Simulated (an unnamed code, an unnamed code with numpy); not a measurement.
# AlN (4H polytype, cell built by hand): Seebeck coefficient, 300 K against p-type doping, fitted and tested on a withheld row

System: AlN (4H polytype, cell built by hand), 4 Al and 4 N in the cell, space group P6_3mc. Cell as run: a = 3.097, b = 3.097, c = 10.033 Å, angles 90.0, 90.0, 120.0°, 8 atoms. From the study “Band extrema and thermoelectric coefficients of AlN (4H polytype, cell built by hand)”.

Method: DFT r2SCAN, scalar-relativistic, plane waves, PAW; PAW set soft_1 (unnamed code). Settings shared by all rows: cutoff 600 eV. Semilocal functionals usually give gaps that are too small, and light masses that are too light along with them. The cell was built by hand with ideal stacking and relaxed free-standing, without a substrate.

Boltzmann transport in rigid bands with a constant relaxation time, without phonon drag. Mean of the diagonal.

Computed values, one withheld:

```csv
p-type doping (cm⁻³),"Seebeck coefficient, 300 K (μV/K)"
1.000e17,831.5
1.000e18,633.2
3.000e18,538.9
1.000e19,436.5
3.000e19,345.4
1.000e20,?
3.000e20,186.2
1.000e21,127.3
```

Fit the rows given and predict the Seebeck coefficient, 300 K at p-type doping = 1.000e20 cm⁻³.

**Law.** For a non-degenerate semiconductor the Seebeck coefficient moves by (k/e) ln 10 = 198 μV/K for each decade of carriers, a straight line in log10 n. Only rows with |S| over 200 μV/K (a picked bound, near the onset of degeneracy) and past any maximum of |S| are used. In symbols, S = c0 + c1 log10 n, with Seebeck coefficient, 300 K in μV/K.

**Fit.** Least squares on 5 rows: the means are 18.3908 for log10 n and 557.1 for the value; the sums about the means are Sxx = 3.64543 and Sxy = -716.362. So c1 = Sxy/Sxx = -196.509 and c0 = 557.1 − c1 × 18.3908 = 4171.07.

```csv
p-type doping (cm⁻³),log10 n,computed,fit,computed − fit
1.000e17,17,831.5,830.42,1.08
1.000e18,18,633.2,633.91,-0.71
3.000e18,18.477,538.9,540.17,-1.27
1.000e19,19,436.5,437.40,-0.90
3.000e19,19.477,345.4,343.66,1.74
```

The slope is -197 μV/K a decade, 99 % of the non-degenerate 198.

**Prediction.** At p-type doping = 1.000e20 cm⁻³, log10 n = 20, so the law predicts 240.89 μV/K. The computed value is 253.6 μV/K, 12.71 above the prediction (5.3 % of it). The row lies beyond the fitted rows, so this is an extrapolation. The miss is 11 times the rms residual of the fit, 1.19.

So the prediction fails: the law follows the fitted rows but not this one.

Wall times in the study that this comes from, which may hold more runs than are used here (unnamed code, r2SCAN, AlN, 8 atoms, cutoff 600 eV), all on 4 threads of Intel Xeon at 2.50GHz (Skylake/Cascade Lake), shared host:

| run | k-mesh | dense mesh | runs | wall time |
| --- | --- | --- | --- | --- |
| SCF | 6×6×2 | – | 1 | 9.3 s |
| cell relaxation | 9×9×2 | – | 2 | 25 to 70 s each |
| SCF, dense-mesh levels and bands, from a saved state | 9×9×2 | 18×18×6 | 1 | 39 s |
| SCF and states at listed k-points, from a saved state | 9×9×2 | – | 1 | 35 s |

Each time is that of one step. Some steps read the files of earlier runs, which need not all be listed here.

[Launcher and loader lines and one remark on files are left out of these logs.]

[Logs are printed without paths, hosts, clocks, repeated set-up lines and the standing remarks that a program may print on its own settings, such as how far it seeks lower states.]

[Hosts, paths, dates, database ids (printed as entryN), source tags and the programs' standing remarks are cut or masked in the printed files.]
